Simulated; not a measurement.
# Electroresistance of NbB2/GaN/NbC, part 2 of 3

Both polarities of the barrier in NbB2/GaN/NbC, relaxed and compared. The lower electrode is NbB2 AlB2(0001), the upper one NbC rock salt(111); the barrier is GaN zinc blende(111) (whole bilayers). In the first transport cell, after relaxation, the nearest pair of electrode and barrier is Nb–N at 2.09 Å, along the normal, at the lower face and Nb–Ga at 3.07 Å, at a slant, at the upper one. All share a net of side 3.11 Å, which strains the lower electrode by +0.0 %, the upper one by -2.3 % and the barrier by -3.3 %, against typed lattice constants near PBE's. The first steps treat the bulk electrodes alone.

PBE DFT, plane waves, PAW files (the session's first sound run).

So far. Step 4 (Relaxing the interfaces, polarity N face on the lower …): The largest force component on a free atom ends at 0.018 eV/Å. The work functions of the outer faces are 6.15 and 6.82 eV. Step 5 (The open system: T(E), polarity N face on the lower …): At the Fermi level the transmission is 0.0014, as a zone mean for one spin on this coarse mesh. At the Fermi level the layers of this cell's barrier hold from 0.0083 to 0.12 states an eV and atom.

### 6. Conductance on a fine mesh, polarity N face on the lower electrode, gap between the electrodes 13.4 Å

The conductance needs T(E) within ten thermal energies of the Fermi level, on steps under 1.5 kT, and a finer mesh (30×30), since the current can rest on few wavevectors.

input.yaml reads:

```yaml
crystal:
  lattice:
    - [3.11, 0.0, 0.0]
    - [-1.555, 2.6933390058, 0.0]
    - [0.0, 0.0, 68.8195288789]
  atoms:
    - { symbol: Nb, position: [0.0, 0.0, 0.1017153142] }
    - { symbol: B, position: [0.33333333, 0.66666667, 0.1259076751] }
    - { symbol: B, position: [0.66666667, 0.33333333, 0.1259076751] }
    - { symbol: Nb, position: [0.0, 0.0, 0.1501000361] }
    - { symbol: B, position: [0.33333333, 0.66666667, 0.1742923971] }
    - { symbol: B, position: [0.66666667, 0.33333333, 0.1742923971] }
    - { symbol: Nb, position: [0.0, 0.0, 0.1984847581] }
    - { symbol: B, position: [0.33333333, 0.66666667, 0.2226771191] }
    - { symbol: B, position: [0.66666667, 0.33333333, 0.2226771191] }
    - { symbol: Nb, position: [0.0, 0.0, 0.2468694801] }
    - { symbol: B, position: [0.33333333, 0.66666667, 0.2710618411] }
    - { symbol: B, position: [0.66666667, 0.33333333, 0.2710618411] }
    - { symbol: Nb, position: [0.0, 0.0, 0.2952542021] }
    - { symbol: B, position: [0.33333333, 0.66666667, 0.3194465631] }
    - { symbol: B, position: [0.66666667, 0.33333333, 0.3194465631] }
    - { symbol: Nb, position: [0.0, 0.0, 0.3436389241] }
    - { symbol: B, position: [0.33333333, 0.66666667, 0.3678312851] }
    - { symbol: B, position: [0.66666667, 0.33333333, 0.3678312851] }
    - { symbol: Nb, position: [0.0, 0.0, 0.392023646] }
    - { symbol: B, position: [0.33333333, 0.66666667, 0.416216007] }
    - { symbol: B, position: [0.66666667, 0.33333333, 0.416216007] }
    - { symbol: Nb, position: [0.0, 0.0, 0.4393139627] }
    - { symbol: "N", position: [0.0, 0.0, 0.4696792016] }
    - { symbol: Ga, position: [0.33333333, 0.66666667, 0.4802847572] }
    - { symbol: "N", position: [0.33333333, 0.66666667, 0.5085677777] }
    - { symbol: Ga, position: [0.66666667, 0.33333333, 0.5191027666] }
    - { symbol: "N", position: [0.66666667, 0.33333333, 0.5472970688] }
    - { symbol: Ga, position: [0.0, 0.0, 0.5578747707] }
    - { symbol: "N", position: [0.0, 0.0, 0.5861156054] }
    - { symbol: Ga, position: [0.33333333, 0.66666667, 0.5977590942] }
    - { symbol: Nb, position: [0.66666667, 0.33333333, 0.634014469] }
    - { symbol: C, position: [0.0, 0.0, 0.6502750586] }
    - { symbol: Nb, position: [0.33333333, 0.66666667, 0.6693527223] }
    - { symbol: C, position: [0.66666667, 0.33333333, 0.6884303859] }
    - { symbol: Nb, position: [0.0, 0.0, 0.7075080495] }
    - { symbol: C, position: [0.33333333, 0.66666667, 0.7265857132] }
    - { symbol: Nb, position: [0.66666667, 0.33333333, 0.7456633768] }
    - { symbol: C, position: [0.0, 0.0, 0.7647410404] }
    - { symbol: Nb, position: [0.33333333, 0.66666667, 0.7838187041] }
    - { symbol: C, position: [0.66666667, 0.33333333, 0.8028963677] }
    - { symbol: Nb, position: [0.0, 0.0, 0.8219740313] }
    - { symbol: C, position: [0.33333333, 0.66666667, 0.841051695] }
    - { symbol: Nb, position: [0.66666667, 0.33333333, 0.8601293586] }
    - { symbol: C, position: [0.0, 0.0, 0.8792070222] }
    - { symbol: Nb, position: [0.33333333, 0.66666667, 0.8982846858] }
kpoints:
  mp_grid: { grid: [12, 12, 1] }
scf:
  occupations: { method: fermi_dirac, width: 0.1 }
  max_iter: 150
hamiltonian:
  xc: pbe
output:
  transmission:
    kmesh: [30, 30]
    e_range: [-0.26, 0.27]
    de: 0.0375
    leads: [[9, 12], [37, 39]]
```

On the command line:

```console
$ dft run input.yaml --threads 4 --pin off --max-ram 12288MiB --backend cpu --events-out ev --progress --plain --runs-dir out
```

Run time: 2.1 min. Hardware: 4 threads of Intel Xeon 6975P-C (Granite Rapids), shared host; peak memory 3.7 GiB; 7.5 min of CPU time.

Numbers from this step:

```
transmission at the Fermi level (a spin, zone mean) : 0.001827
channels of the lower lead                          : 1.346
channels of the upper lead                          : 1.207
ballistic conductance of the lower lead             : 1.24e15 S/m²
ballistic conductance of the upper lead             : 1.11e15 S/m²
junction conductance                                : 1.93e12 S/m²
error estimates by source, in the log's order       : 2, 0, 32.7, 64.4, 3.4 %
resistance-area product beyond the leads            : 0.5175 Ω um²
```

One spin. The transmission, zone mean by energy, zero at the Fermi level:

```tsv
energy (eV)	transmission, zone mean
-0.260	0.00196
-0.223	0.00285
-0.185	0.00195
-0.147	0.00340
-0.110	0.00180
-0.072	0.00163
-0.035	0.00179
0.003	0.00183
0.040	0.00207
0.077	0.00255
0.115	0.00249
0.152	0.00261
0.190	0.00303
0.228	0.00250
0.265	0.00296
```

One spin. Open channels, zone mean against energy, zero at the Fermi level:

```tsv
energy (eV)	lower lead	upper lead
-0.260	1.15	1.10
-0.223	1.19	1.12
-0.185	1.19	1.13
-0.147	1.27	1.14
-0.110	1.31	1.14
-0.072	1.33	1.14
-0.035	1.29	1.19
0.003	1.35	1.21
0.040	1.34	1.21
0.077	1.40	1.22
0.115	1.42	1.25
0.152	1.47	1.26
0.190	1.46	1.27
0.228	1.50	1.29
0.265	1.58	1.28
```

Transmission over k1 and k2. At 0.0025 eV from the Fermi level; zeros and values more than six decades under the largest are shown at that floor.

log10 of the mean of each cell; the least values stand at a floor. Values, 12 rows by 16 columns:
```
-5.3 -5.4 -2.9 -2.1 -2.8 -2.5 -2.1 -3.3 -7.6 -5.2 -4.5 -3.8 -3.6 -3.7 -4.3 -4.8
-2.6 -2.8 -3.2 -2.4 -2.6 -3.2 -2.4 -2.7 -7.6 -2.7 -2.7 -3.0 -4.2 -5.0 -4.1 -3.9
-3.0 -2.1 -2.4 -3.1 -3.2 -3.7 -4.0 -3.1 -3.3 -2.3 -2.1 -2.9 -3.4 -4.2 -4.3 -3.5
-2.5 -2.7 -3.1 -3.8 -3.2 -2.7 -2.4 -2.3 -3.0 -3.6 -3.1 -3.0 -2.8 -2.6 -4.1 -3.8
-3.2 -2.0 -2.4 -3.7 -3.8 -2.2 -2.6 -2.7 -2.3 -2.6 -3.5 -3.2 -2.2 -2.1 -4.2 -5.0
-5.5 -3.3 -3.0 -3.2 -3.2 -2.3 -2.6 -3.3 -3.2 -2.7 -2.3 -3.1 -3.0 -3.0 -4.9 -5.9
-5.5 -5.2 -3.0 -2.4 -3.0 -2.8 -2.3 -2.6 -3.1 -2.7 -2.3 -2.6 -3.2 -2.9 -2.4 -3.4
-2.7 -4.4 -2.7 -2.0 -2.7 -4.1 -3.8 -2.3 -2.3 -2.4 -2.1 -2.7 -4.0 -3.3 -2.4 -2.2
-3.2 -3.9 -3.9 -3.2 -2.9 -2.8 -2.8 -3.0 -3.1 -3.5 -3.4 -3.2 -3.2 -3.1 -2.6 -2.8
-2.6 -4.0 -5.1 -4.3 -3.4 -2.4 -2.0 -2.6 -3.4 -3.2 -4.1 -3.8 -3.0 -3.1 -2.2 -2.2
-4.5 -4.1 -4.1 -4.5 -3.9 -4.2 -4.2 -4.5 -7.6 -2.2 -2.2 -2.8 -2.3 -2.2 -4.9 -4.2
-5.8 -4.8 -2.9 -2.9 -3.3 -2.6 -4.7 -5.5 -7.6 -3.5 -2.3 -2.7 -2.6 -2.3 -4.2 -5.8
```
Columns: k1 (b1) from -0.5 to 0.467; rows upwards: k2 (b2) from -0.5 to 0.467.

G = 1.9e12 S/m² (1/G = 0.518 Ω µm²). The largest error estimate is 64 %, from the leads' potential steps. In the worse lead the potential repeats within 35 meV, which the program flags as too much for a lead, so G carries that doubt. By hand, Landauer's formula with T at one energy: G = (e²/h) ΣT / A = 3.874e-5 S × 0.00365 / 8.376 Å² = 1.7e12 S/m², with T summed over both spins. The printed value averages T over the Fermi window and is 1.1 times this.

### 7. Relaxing the interfaces, polarity Ga face on the lower electrode

This step: PBE DFT, plane waves, PAW files.

System of this step: NbB2/GaN/NbC. The cell holds 18 atoms: 4 B, 4 Nb, 4 Ga, 4 N and 2 C. Cell: a = 3.110 Å, b = 3.110 Å, c = 38.366 Å, α = 90.0°, β = 90.0°, γ = 120.0°. Vacuum lies along c.

The new interface needs a relaxation of its own, since bond lengths at the faces set the dipole and the overlap. A short slab in vacuum serves: only the barrier and the layers next to it are taken over, and later cells can add or drop layers in the barrier's middle. The dipole correction removes the field that unlike faces would set up across the vacuum.

input.yaml reads:

```yaml
crystal:
  lattice:
    - [3.11, 0.0, 0.0]
    - [-1.555, 2.6933390058, 0.0]
    - [0.0, 0.0, 38.3657641213]
  atoms:
    - { symbol: B, position: [0.33333333, 0.66666667, 0.2085192406] }
    - { symbol: B, position: [0.66666667, 0.33333333, 0.2085192406] }
    - { symbol: Nb, position: [0.0, 0.0, 0.251786983] }
    - { symbol: B, position: [0.33333333, 0.66666667, 0.2950547255] }
    - { symbol: B, position: [0.66666667, 0.33333333, 0.2950547255] }
    - { symbol: Nb, position: [0.0, 0.0, 0.3383224679] }
    - { symbol: Ga, position: [0.33333333, 0.66666667, 0.3980109108] }
    - { symbol: "N", position: [0.0, 0.0, 0.415528425] }
    - { symbol: Ga, position: [0.0, 0.0, 0.4680809677] }
    - { symbol: "N", position: [0.66666667, 0.33333333, 0.485598482] }
    - { symbol: Ga, position: [0.66666667, 0.33333333, 0.5381510246] }
    - { symbol: "N", position: [0.33333333, 0.66666667, 0.5556685389] }
    - { symbol: Ga, position: [0.33333333, 0.66666667, 0.6082210816] }
    - { symbol: "N", position: [0.0, 0.0, 0.6257385958] }
    - { symbol: Nb, position: [0.0, 0.0, 0.688294368] }
    - { symbol: C, position: [0.33333333, 0.66666667, 0.7226898318] }
    - { symbol: Nb, position: [0.66666667, 0.33333333, 0.7570852956] }
    - { symbol: C, position: [0.0, 0.0, 0.7914807594] }
kpoints:
  mp_grid: { grid: [8, 8, 1] }
scf:
  occupations: { method: fermi_dirac, width: 0.1 }
  max_iter: 150
hamiltonian:
  xc: pbe
efield:
  axis: 3
  dipole_correction: true
relax:
  f_tol: 0.04
  max_steps: 90
output:
  forces: true
```

Elapsed: 23 s, on 4 threads; peak memory 1.1 GiB.

Relaxation path:

```tsv
step	energy less that of the first step (eV)	largest force component (eV/Å)
1	0.0000	2.9721
2	-0.7499	1.5842
3	-1.0262	0.5281
4	-1.0953	0.4226
5	-1.1012	0.1205
6	-1.1032	0.0418
7	-1.1034	0.0082
```

The run keeps the 6 symmetry operations that it works with, so distortions that break them were not tested.

The atoms that moved most (Å):

```tsv
atom	dx	dy	dz	length
C18	0.000	0.000	-0.518	0.518
C16	0.000	0.000	-0.437	0.437
Nb17	0.000	0.000	-0.218	0.218
Nb15	0.000	0.000	-0.214	0.214
B1	0.000	0.000	0.189	0.189
B2	0.000	0.000	0.188	0.188
Nb3	0.000	0.000	0.167	0.167
B4	0.000	0.000	0.152	0.152
```

Numbers from this step:

```
free energy               : -36006.8109 eV
Fermi energy              : 6.122 eV
work function, upper face : 6.788 eV
work function, lower face : 6.213 eV
dipole moment             : -0.02662 e·Å
dipole field              : -0.01499 V/Å
```

The largest force component on a free atom ends at 0.0082 eV/Å. The work functions of the outer faces are 6.21 and 6.79 eV.

### 8. The open system: T(E), polarity Ga face on the lower electrode, gap between the electrodes 13.19 Å

This step: PBE DFT, plane waves, PAW files; ballistic transmission by layer matching between semi-infinite leads.

System of this step: NbB2/GaN/NbC. The cell holds 45 atoms: 16 Nb, 14 B, 4 Ga, 4 N and 7 C. Its edges and angles: a = 3.110 Å, b = 3.110 Å, c = 68.531 Å, α = 90.0°, β = 90.0°, γ = 120.0°. Regions: left electrode, 22 atoms (8 Nb and 14 B); barrier, 8 atoms (4 Ga and 4 N); right electrode, 15 atoms (8 Nb and 7 C). Vacuum lies along c.

A wide window again for the changed junction, to set beside the first polarity.

input.yaml reads:

```yaml
crystal:
  lattice:
    - [3.11, 0.0, 0.0]
    - [-1.555, 2.6933390058, 0.0]
    - [0.0, 0.0, 68.5308553215]
  atoms:
    - { symbol: Nb, position: [0.0, 0.0, 0.1021437711] }
    - { symbol: B, position: [0.33333333, 0.66666667, 0.1264380379] }
    - { symbol: B, position: [0.66666667, 0.33333333, 0.1264380379] }
    - { symbol: Nb, position: [0.0, 0.0, 0.1507323048] }
    - { symbol: B, position: [0.33333333, 0.66666667, 0.1750265716] }
    - { symbol: B, position: [0.66666667, 0.33333333, 0.1750265716] }
    - { symbol: Nb, position: [0.0, 0.0, 0.1993208385] }
    - { symbol: B, position: [0.33333333, 0.66666667, 0.2236151053] }
    - { symbol: B, position: [0.66666667, 0.33333333, 0.2236151053] }
    - { symbol: Nb, position: [0.0, 0.0, 0.2479093721] }
    - { symbol: B, position: [0.33333333, 0.66666667, 0.272203639] }
    - { symbol: B, position: [0.66666667, 0.33333333, 0.272203639] }
    - { symbol: Nb, position: [0.0, 0.0, 0.2964979058] }
    - { symbol: B, position: [0.33333333, 0.66666667, 0.3207921727] }
    - { symbol: B, position: [0.66666667, 0.33333333, 0.3207921727] }
    - { symbol: Nb, position: [0.0, 0.0, 0.3450864395] }
    - { symbol: B, position: [0.33333333, 0.66666667, 0.3693807063] }
    - { symbol: B, position: [0.66666667, 0.33333333, 0.3693807063] }
    - { symbol: Nb, position: [0.0, 0.0, 0.3936749732] }
    - { symbol: B, position: [0.33333333, 0.66666667, 0.41796924] }
    - { symbol: B, position: [0.66666667, 0.33333333, 0.41796924] }
    - { symbol: Nb, position: [0.0, 0.0, 0.440384758] }
    - { symbol: Ga, position: [0.33333333, 0.66666667, 0.4739081282] }
    - { symbol: "N", position: [0.0, 0.0, 0.4850529484] }
    - { symbol: Ga, position: [0.0, 0.0, 0.5135748782] }
    - { symbol: "N", position: [0.66666667, 0.33333333, 0.5238738697] }
    - { symbol: Ga, position: [0.66666667, 0.33333333, 0.552473529] }
    - { symbol: "N", position: [0.33333333, 0.66666667, 0.5627490672] }
    - { symbol: Ga, position: [0.33333333, 0.66666667, 0.5914192015] }
    - { symbol: "N", position: [0.0, 0.0, 0.6018206834] }
    - { symbol: Nb, position: [0.0, 0.0, 0.63280153] }
    - { symbol: C, position: [0.33333333, 0.66666667, 0.648801907] }
    - { symbol: Nb, position: [0.66666667, 0.33333333, 0.6679599318] }
    - { symbol: C, position: [0.0, 0.0, 0.6871179565] }
    - { symbol: Nb, position: [0.33333333, 0.66666667, 0.7062759813] }
    - { symbol: C, position: [0.66666667, 0.33333333, 0.725434006] }
    - { symbol: Nb, position: [0.0, 0.0, 0.7445920308] }
    - { symbol: C, position: [0.33333333, 0.66666667, 0.7637500556] }
    - { symbol: Nb, position: [0.66666667, 0.33333333, 0.7829080803] }
    - { symbol: C, position: [0.0, 0.0, 0.8020661051] }
    - { symbol: Nb, position: [0.33333333, 0.66666667, 0.8212241298] }
    - { symbol: C, position: [0.66666667, 0.33333333, 0.8403821546] }
    - { symbol: Nb, position: [0.0, 0.0, 0.8595401794] }
    - { symbol: C, position: [0.33333333, 0.66666667, 0.8786982041] }
    - { symbol: Nb, position: [0.66666667, 0.33333333, 0.8978562289] }
kpoints:
  mp_grid: { grid: [12, 12, 1] }
scf:
  occupations: { method: fermi_dirac, width: 0.1 }
  max_iter: 150
hamiltonian:
  xc: pbe
output:
  transmission:
    kmesh: [12, 12]
    e_range: [-4, 2]
    de: 0.1
    leads: [[9, 12], [37, 39]]
  dos: { projected: true, e_range: [-6, 5], de: 0.05 }
  write_potential: true
  write_density: true
  volumetric_format: npy
```

Wall time 1.7 min (4 threads); peak memory 4.4 GiB.

This step gave:

| Property | Result |
| --- | --- |
| free energy | -93467.8201 eV |
| Fermi energy | 13.48 eV |
| transmission at the Fermi level (a spin, zone mean) | 0.001432 |
| channels of the lower lead | 1.410 |
| channels of the upper lead | 1.25 |
| potential step in the lower lead | 22.3 meV |
| potential step in the upper lead | 33 meV |

One spin. The transmission, zone mean by energy, zero at the Fermi level:

```tsv
energy (eV)	transmission, zone mean
-4.00	0.0641
-3.80	0.140
-3.70	0.189
-3.60	0.111
-3.40	0.0934
-3.20	0.00747
-3.10	0.0289
-3.00	0.00890
-2.80	0.00130
-2.60	5.4e-4
-2.30	0.00130
-2.10	2.8e-4
-1.90	6.8e-4
-1.70	1.6e-5
-1.50	1.2e-5
-1.30	2.3e-5
-1.10	0.00248
-0.90	7.3e-4
-0.70	0.00281
-0.50	0.00195
-0.30	0.00126
-0.10	0.00256
0.00	0.00143
0.10	0.00145
0.30	7.3e-4
0.60	0.00670
0.80	0.00123
1.00	7.4e-4
1.20	5.1e-4
1.40	3.8e-4
1.60	0.00105
1.80	0.00196
2.00	8.5e-4
```

One spin. Table of open channels, zone mean by energy, zero at the Fermi level:

```tsv
energy (eV)	lower lead	upper lead
-4.00	0.938	1.81
-3.80	0.896	1.46
-3.70	0.910	1.46
-3.50	0.868	1.29
-3.40	0.972	1.21
-3.20	0.889	1.08
-3.00	0.688	1
-2.90	0.688	0.875
-2.70	0.646	0.833
-2.50	0.646	0.583
-2.40	0.521	0.583
-2.20	0.354	0.5
-2.10	0.229	0.5
-1.90	0.215	0.333
-1.70	0.271	0.292
-1.60	0.354	0.451
-1.40	0.312	0.556
-1.20	0.771	0.604
-1.10	0.785	0.604
-0.90	0.743	0.938
-0.80	0.743	0.938
-0.60	1.03	0.965
-0.40	1.08	0.972
-0.30	1.20	0.972
-0.10	1.33	1.25
0.00	1.41	1.25
0.10	1.35	1.25
0.20	1.40	1.29
0.40	1.71	1.39
0.50	1.88	1.35
0.70	2.08	1.43
0.90	2.08	1.72
1.00	1.95	1.81
1.20	2.22	1.81
1.40	1.99	1.51
1.50	1.95	1.51
1.70	1.60	1.97
1.80	1.81	1.97
2.00	1.76	2.18
```

Transmission over k1 and k2. At 0.0000 eV from the Fermi level; zeros and values more than six decades under the largest are shown at that floor.

log10 of the mean of each cell; the least values stand at a floor. Values, 12 rows by 12 columns:
```
-4.9 -7.9 -2.1 -3.5 -3.5 -2.1 -7.9 -4.9 -4.1 -4.1 -4.1 -4.1
-2.8 -2.1 -7.9 -2.9 -3.8 -2.9 -7.9 -2.1 -2.8 -4.1 -7.9 -4.1
-3.6 -3.5 -2.9 -7.9 -3.4 -3.4 -7.9 -2.9 -3.5 -3.6 -4.1 -4.1
-2.8 -3.5 -3.8 -3.4 -1.9 -3.9 -1.9 -3.4 -3.8 -3.5 -2.8 -4.1
-4.9 -2.1 -2.9 -3.4 -3.9 -4.3 -4.3 -3.9 -3.4 -2.9 -2.1 -4.9
-7.9 -7.9 -7.9 -7.9 -1.9 -4.3 -5.2 -4.3 -1.9 -7.9 -7.9 -7.9
-4.9 -4.9 -2.1 -2.9 -3.4 -3.9 -4.3 -4.3 -3.9 -3.4 -2.9 -2.1
-2.8 -4.1 -2.8 -3.5 -3.8 -3.4 -1.9 -3.9 -1.9 -3.4 -3.8 -3.5
-3.6 -4.1 -4.1 -3.6 -3.5 -2.9 -7.9 -3.4 -3.4 -7.9 -2.9 -3.5
-2.8 -4.1 -7.9 -4.1 -2.8 -2.1 -7.9 -2.9 -3.8 -2.9 -7.9 -2.1
-4.9 -4.1 -4.1 -4.1 -4.1 -4.9 -7.9 -2.1 -3.5 -3.5 -2.1 -7.9
-7.9 -4.9 -2.8 -3.6 -2.8 -4.9 -7.9 -4.9 -2.8 -3.6 -2.8 -4.9
```
Columns: k1 (b1) from -0.5 to 0.417; rows upwards: k2 (b2) from -0.5 to 0.417.

Open channels of the lower lead over k1 and k2. At 0.0000 eV from the Fermi level.

Ten even steps from '0' (0.00) to '9' (5.00):
```
202442022222
220424022202
444444444422
242462642422
224426624422
000466966400
222442662442
222424626424
422444444444
220222042402
222222024420
022422022422
```
Columns: k1 (b1) from -0.5 to 0.417; rows upwards: k2 (b2) from -0.5 to 0.417.

Open channels of the upper lead over k1 and k2. At 0.0000 eV from the Fermi level.

Ten even steps from '0' (0.00) to '9' (3.00):
```
333663333333
333333333303
663333336633
363366633633
333366663333
333366966333
333336666333
333633666336
633663333336
330333333333
333333336633
333633333633
```
Columns: k1 (b1) from -0.5 to 0.417; rows upwards: k2 (b2) from -0.5 to 0.417.

Projected DOS an atom over height of the atomic layer and energy from the Fermi level. Layers: Nb B2 Nb B2 Nb B2 Nb B2 Nb B2 Nb B2 Nb B2 Nb Ga N Ga N Ga N Ga N Nb C Nb C Nb C Nb C Nb C Nb C Nb C Nb; projections on atoms miss part of the total, and the computed bands can run out at the top of the range; a column is the mean of 3 neighbouring layers, the last of those left over.

Ten even steps from '0' (0.00 states/eV) to '9' (1.72 states/eV), each cell a mean:
```
0000000000000
0000000100000
2111101221111
3131311248675
5353500244254
4363400245365
5242400124357
6242400114233
4242400113232
4232300212223
4121200212116
4121100111114
2010100111113
0000321111111
2010223100000
2111224311111
2121324322223
3343424343336
3443323499996
3454322366664
2222222333332
2222200122221
```
Columns: height of the atomic layer (Å) from 8.66 to 60.9 (not evenly spaced); rows upwards: energy from the Fermi level (eV) from -6 to 5.

At the Fermi level the transmission is 0.0014, as a zone mean for one spin on this coarse mesh. At the Fermi level the layers of this cell's barrier hold from 0.012 to 0.12 states an eV and atom. In the worse lead the potential repeats within 33 meV, which the program flags as too much for a lead, so G carries that doubt.

(Part 2 of 3 ends here.)

[Logs are printed without paths, hosts, clocks, repeated set-up lines and the standing remarks that a program may print on its own settings, such as how far it seeks lower states.]

[Hosts, paths, dates, database ids (printed as entryN), source tags and the programs' standing remarks are cut or masked in the printed files.]
